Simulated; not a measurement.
# Ta(100) / 1 × (1 Mo(100), 1 Ta(100)) / Ta(100): do interface resistances add?, part 2 of 2

Aim: resistance against the number of bilayers, first Ta(100) / 1 × (1 Mo(100), 1 Ta(100)) / Ta(100).

unnamed code; plane-wave DFT, PBE, PAW files; ballistic transport by layer matching (Landauer), zero bias; PAW set soft_1.

So far. Step 3 (With 2 films, bilayers 2): The conductance of the junction is 1.3e15 S/m², 10 % under the 1.4e15 S/m² of the last finished run. Step 4 (With 4 films, k-mesh 11×11×1, bilayers 4): The conductance of the junction is 1.2e15 S/m², 7.4 % under the 1.3e15 S/m² of the last finished run, no more than the error estimates, leads' steps apart, of 4.6 and 5 % together.

### Step 5. With 6 films, k-mesh 11×11×1, bilayers 6

The stack now holds 6 films; the k-mesh follows the cell, and the energies span -0.27 to 0.27 eV.

System of this step: Ta(100) / 6 × (1 Mo(100), 1 Ta(100)) / Ta(100). The cell holds 22 atoms: 16 Ta and 6 Mo. Cell: a = 3.303 Å, b = 3.303 Å, c = 34.993 Å, α = 90.0°, β = 90.0°, γ = 90.0°. It derives from Ta and Mo. Regions: lead, 11 atoms (11 Ta); films, 11 atoms (6 Mo and 5 Ta). The structure is stacked along c, and the current runs across the ab planes.

File input.yaml:

```yaml
crystal:
  lattice:
    - [3.30256, 0.0, 0.0]
    - [0.0, 3.30256, 0.0]
    - [0.0, 0.0, 34.993030466]
  atoms:
    - { symbol: Ta, position: [0.0, 0.0, 0.0235944126] }
    - { symbol: Ta, position: [0.5, 0.5, 0.0707832379] }
    - { symbol: Ta, position: [0.0, 0.0, 0.1179720632] }
    - { symbol: Ta, position: [0.5, 0.5, 0.1651608884] }
    - { symbol: Ta, position: [0.0, 0.0, 0.2123497137] }
    - { symbol: Mo, position: [0.5, 0.5, 0.256359026] }
    - { symbol: Ta, position: [0.0, 0.0, 0.3003683382] }
    - { symbol: Mo, position: [0.5, 0.5, 0.3443776505] }
    - { symbol: Ta, position: [0.0, 0.0, 0.3883869628] }
    - { symbol: Mo, position: [0.5, 0.5, 0.4323962751] }
    - { symbol: Ta, position: [0.0, 0.0, 0.4764055874] }
    - { symbol: Mo, position: [0.5, 0.5, 0.5204148997] }
    - { symbol: Ta, position: [0.0, 0.0, 0.5644242119] }
    - { symbol: Mo, position: [0.5, 0.5, 0.6084335242] }
    - { symbol: Ta, position: [0.0, 0.0, 0.6524428365] }
    - { symbol: Mo, position: [0.5, 0.5, 0.6964521488] }
    - { symbol: Ta, position: [0.0, 0.0, 0.7404614611] }
    - { symbol: Ta, position: [0.5, 0.5, 0.7876502863] }
    - { symbol: Ta, position: [0.0, 0.0, 0.8348391116] }
    - { symbol: Ta, position: [0.5, 0.5, 0.8820279368] }
    - { symbol: Ta, position: [0.0, 0.0, 0.9292167621] }
    - { symbol: Ta, position: [0.5, 0.5, 0.9764055874] }
kpoints:
  mp_grid: { grid: [11, 11, 1] }
hamiltonian:
  xc: pbe
  pseudopotentials: { kind: paw, paw: { folder: soft_1 } }
scf:
  occupations: { method: fermi_dirac, width: 0.1 }
output:
  transmission:
    leads: [[0, 1]]
    kmesh: [22, 22]
    e_range: [-0.27, 0.27]
    de: 0.036
  write_potential: true
  write_density: true
  volumetric_format: npy
```

The run is started by

```bash
dft run input.yaml --threads 4 --pin off --max-ram 8192MiB --backend cpu --events-out ev --progress --plain --runs-dir out
```

The job ended after 88 s (4 threads of Intel Xeon 6975P-C (Granite Rapids), shared host; peak memory 2.1 GiB; 5.3 min of CPU time).

This step gave:

* free energy: -188670.2591 eV
* energy at zero smearing: -188669.9090 eV
* Fermi energy: 19.04 eV
* step of the lead's potential: 5.3 meV
* conductance of the junction: 1.13e15 S/m²
* junction conductance per cell: 1.595 G₀
* estimated errors of the junction's conductance: 0.3, 0, 4.8, 1.5, 1.4 % (energy step, band edges, k-mesh, leads' steps, distance from neutral)
* area resistance that the stack adds (contact term taken off, spin by spin): 0.3283 fΩ m²

Per spin. Transmission, zone mean against energy, zero at the Fermi level:

```
energy (eV)  transmission, zone mean
     -0.270                     1.79
     -0.234                     1.79
     -0.198                     1.78
     -0.162                     1.77
     -0.126                     1.73
     -0.090                     1.69
     -0.054                     1.65
     -0.018                     1.63
      0.018                     1.57
      0.054                     1.52
      0.090                     1.48
      0.126                     1.42
      0.162                     1.36
      0.198                     1.34
      0.234                     1.33
      0.270                     1.31
```

The conductance of the junction is 1.1e15 S/m², 3.1 % under the 1.2e15 S/m² of the last finished run, within the error estimates, leads' steps apart, of 5 and 4.8 %.

### Step 6. With 8 films, k-mesh 11×11×1, bilayers 8

The stack now holds 8 films; the k-mesh follows the cell, and the energies span -0.27 to 0.27 eV.

System of this step: Ta(100) / 8 × (1 Mo(100), 1 Ta(100)) / Ta(100). The cell holds 26 atoms: 18 Ta and 8 Mo. Cell: a = 3.303 Å, b = 3.303 Å, c = 41.153 Å, α = 90.0°, β = 90.0°, γ = 90.0°. It derives from Ta and Mo. Regions: lead, 11 atoms (11 Ta); films, 15 atoms (8 Mo and 7 Ta). The structure is stacked along c, and the current runs across the ab planes.

File input.yaml:

```yaml
crystal:
  lattice:
    - [3.30256, 0.0, 0.0]
    - [0.0, 3.30256, 0.0]
    - [0.0, 0.0, 41.1531072881]
  atoms:
    - { symbol: Ta, position: [0.0, 0.0, 0.0200626406] }
    - { symbol: Ta, position: [0.5, 0.5, 0.0601879217] }
    - { symbol: Ta, position: [0.0, 0.0, 0.1003132029] }
    - { symbol: Ta, position: [0.5, 0.5, 0.140438484] }
    - { symbol: Ta, position: [0.0, 0.0, 0.1805637652] }
    - { symbol: Mo, position: [0.5, 0.5, 0.2179854644] }
    - { symbol: Ta, position: [0.0, 0.0, 0.2554071637] }
    - { symbol: Mo, position: [0.5, 0.5, 0.292828863] }
[... 14 atom lines left out ...]
    - { symbol: Ta, position: [0.0, 0.0, 0.859561516] }
    - { symbol: Ta, position: [0.5, 0.5, 0.8996867971] }
    - { symbol: Ta, position: [0.0, 0.0, 0.9398120783] }
    - { symbol: Ta, position: [0.5, 0.5, 0.9799373594] }
kpoints:
  mp_grid: { grid: [11, 11, 1] }
hamiltonian:
  xc: pbe
  pseudopotentials: { kind: paw, paw: { folder: soft_1 } }
scf:
  occupations: { method: fermi_dirac, width: 0.1 }
output:
  transmission:
    leads: [[0, 1]]
    kmesh: [22, 22]
    e_range: [-0.27, 0.27]
    de: 0.036
  write_potential: true
  write_density: true
  volumetric_format: npy
```

The job ended after 2.1 min (4 threads; peak memory 2.8 GiB; 7.4 min of CPU time).

Numbers from this step:

```
free energy                                                                : -218449.4667 eV
energy at zero smearing                                                    : -218449.0590 eV
Fermi energy                                                               : 19.11 eV
step of the lead's potential                                               : 5.6 meV
ballistic conductance of the lead                                          : 1.81e15 S/m²
estimated errors of the lead's conductance                                 : 0, 3.9, 1.3 % (band edges, k-mesh, distance from neutral)
lead conductance per cell                                                  : 2.544 G₀
conductance of the junction                                                : 1.11e15 S/m²
junction conductance per cell                                              : 1.563 G₀
estimated errors of the junction's conductance                             : 0.2, 0, 4.8, 1.8, 1.3 % (energy step, band edges, k-mesh, leads' steps, distance from neutral)
area resistance that the stack adds (contact term taken off, spin by spin) : 0.3475 fΩ m²
```

Per spin. The transmission, zone mean by energy, zero at the Fermi level:

```
energy (eV)  transmission, zone mean
     -0.270                     1.78
     -0.234                     1.78
     -0.198                     1.77
     -0.162                     1.76
     -0.126                     1.71
     -0.090                     1.67
     -0.054                     1.62
     -0.018                     1.59
      0.018                     1.54
      0.054                     1.48
      0.090                     1.46
      0.126                     1.40
      0.162                     1.34
      0.198                     1.30
      0.234                     1.28
      0.270                     1.27
```

The conductance of the junction is 1.1e15 S/m², 2.0 % under the 1.1e15 S/m² of the last finished run, within the error estimates, leads' steps apart, of 4.8 and 4.8 %.

### Step 7. The ladder

Times are for 4 threads of Intel Xeon 6975P-C (Granite Rapids), shared host. The runs compared:

```
no.  bilayers  area resistance that the stack adds (contact term taken off, spin by spin) (fΩ m²)  conductance of the junction (S/m²)     time  memory (GiB)
  1         1                                                                              0.1540                             1.41e15  1.7 min           1.2
  2         2                                                                              0.2387                             1.26e15     60 s           1.4
  3         4                                                                              0.3011                             1.17e15     68 s           1.6
  4         6                                                                              0.3283                             1.13e15     88 s           2.1
  5         8                                                                              0.3475                             1.11e15  2.1 min           2.8
```

### Step 8. With 2 films

A repeat with a changed input, to see how far the result depends on it.

This step: plane-wave DFT, PBE, PAW files; ballistic transport by layer matching (Landauer), zero bias; changed: output.transmission.kmesh = [16, 16], output.transmission.kmesh = [16, 16]; PAW set soft_1.

System of this step: Ta(100) / 2 × (1 Mo(100), 1 Ta(100)) / Ta(100). The cell holds 14 atoms: 12 Ta and 2 Mo. Its edges and angles: a = 3.303 Å, b = 3.303 Å, c = 22.673 Å, α = 90.0°, β = 90.0°, γ = 90.0°. It derives from Ta and Mo. Regions: lead, 11 atoms (11 Ta); films, 3 atoms (2 Mo and 1 Ta). The structure is stacked along c, and the current runs across the ab planes.

File input.yaml:

```yaml
crystal:
  lattice:
    - [3.30256, 0.0, 0.0]
    - [0.0, 3.30256, 0.0]
    - [0.0, 0.0, 22.672876822]
  atoms:
    - { symbol: Ta, position: [0.0, 0.0, 0.0364153171] }
    - { symbol: Ta, position: [0.5, 0.5, 0.1092459514] }
    - { symbol: Ta, position: [0.0, 0.0, 0.1820765857] }
    - { symbol: Ta, position: [0.5, 0.5, 0.25490722] }
    - { symbol: Ta, position: [0.0, 0.0, 0.3277378543] }
    - { symbol: Mo, position: [0.5, 0.5, 0.3956612686] }
    - { symbol: Ta, position: [0.0, 0.0, 0.4635846829] }
    - { symbol: Mo, position: [0.5, 0.5, 0.5315080971] }
    - { symbol: Ta, position: [0.0, 0.0, 0.5994315114] }
    - { symbol: Ta, position: [0.5, 0.5, 0.6722621457] }
    - { symbol: Ta, position: [0.0, 0.0, 0.74509278] }
    - { symbol: Ta, position: [0.5, 0.5, 0.8179234143] }
    - { symbol: Ta, position: [0.0, 0.0, 0.8907540486] }
    - { symbol: Ta, position: [0.5, 0.5, 0.9635846829] }
kpoints:
  mp_grid: { grid: [11, 11, 2] }
hamiltonian:
  xc: pbe
  pseudopotentials: { kind: paw, paw: { folder: soft_1 } }
scf:
  occupations: { method: fermi_dirac, width: 0.1 }
output:
  transmission:
    leads: [[0, 1]]
    kmesh: [16, 16]
    e_range: [-0.27, 0.27]
    de: 0.036
  write_potential: true
  write_density: true
  volumetric_format: npy
```

Wall time 44 s (4 threads); peak memory 1.4 GiB; 2.7 min of CPU time.

Residual by cycle:

cycle, log10 residual and a bar from the least value:
```
        1        3.1 ##############################
        2        2.2 ###########################
        3        1.0 ########################
        4        0.5 ######################
        5       -0.1 #####################
        6       -1.9 ###############
        7       -4.0 #########
        8       -5.8 ####
        9       -6.1 ###
       10       -7.1
```

The run finished with changed settings (output.transmission.kmesh = [16, 16] and output.transmission.kmesh = [16, 16]); it serves as a test.

The two runs compared:

```
                                                                          quantity  this run  sound run  difference
                                          ballistic conductance of the lead (S/m²)  1.836e15   1.808e15      2.8e13
                                                    lead conductance per cell (G₀)    2.5844     2.5454      0.0390
                                                conductance of the junction (S/m²)  1.268e15   1.263e15      5.4e12
                                                junction conductance per cell (G₀)    1.7855     1.7779     0.00760
area resistance that the stack adds (contact term taken off, spin by spin) (fΩ m²)   0.24368    0.23869     0.00499
```

### Step 9. What came out

* area resistance, 1 film: 0.154 fΩ m²
* area resistance, 2 films: 0.239 fΩ m²
* area resistance, 4 films: 0.301 fΩ m²
* area resistance, 6 films: 0.328 fΩ m²
* area resistance, 8 films: 0.348 fΩ m²

**Reading.** The stack adds 0.15 fΩ m² with 1 film and 0.35 fΩ m² with 8. From 2 to 8 films it grows by 46 %, though no single step exceeds the two runs' error estimates together. The last film adds 0.0096 fΩ m², against 0.15 per film at the start: coherent reflections don't add like series resistors. Atoms sit on ideal sites and aren't relaxed. Spin-orbit coupling is left out, which matters for Ta. Mo(100) is stretched by 4.9 % in plane to fit Ta(100), at its own atomic volume.

[Logs are printed without paths, hosts, clocks, repeated set-up lines and the standing remarks that a program may print on its own settings, such as how far it seeks lower states.]

[Hosts, paths, dates, database ids (printed as entryN), source tags and the programs' standing remarks are cut or masked in the printed files.]
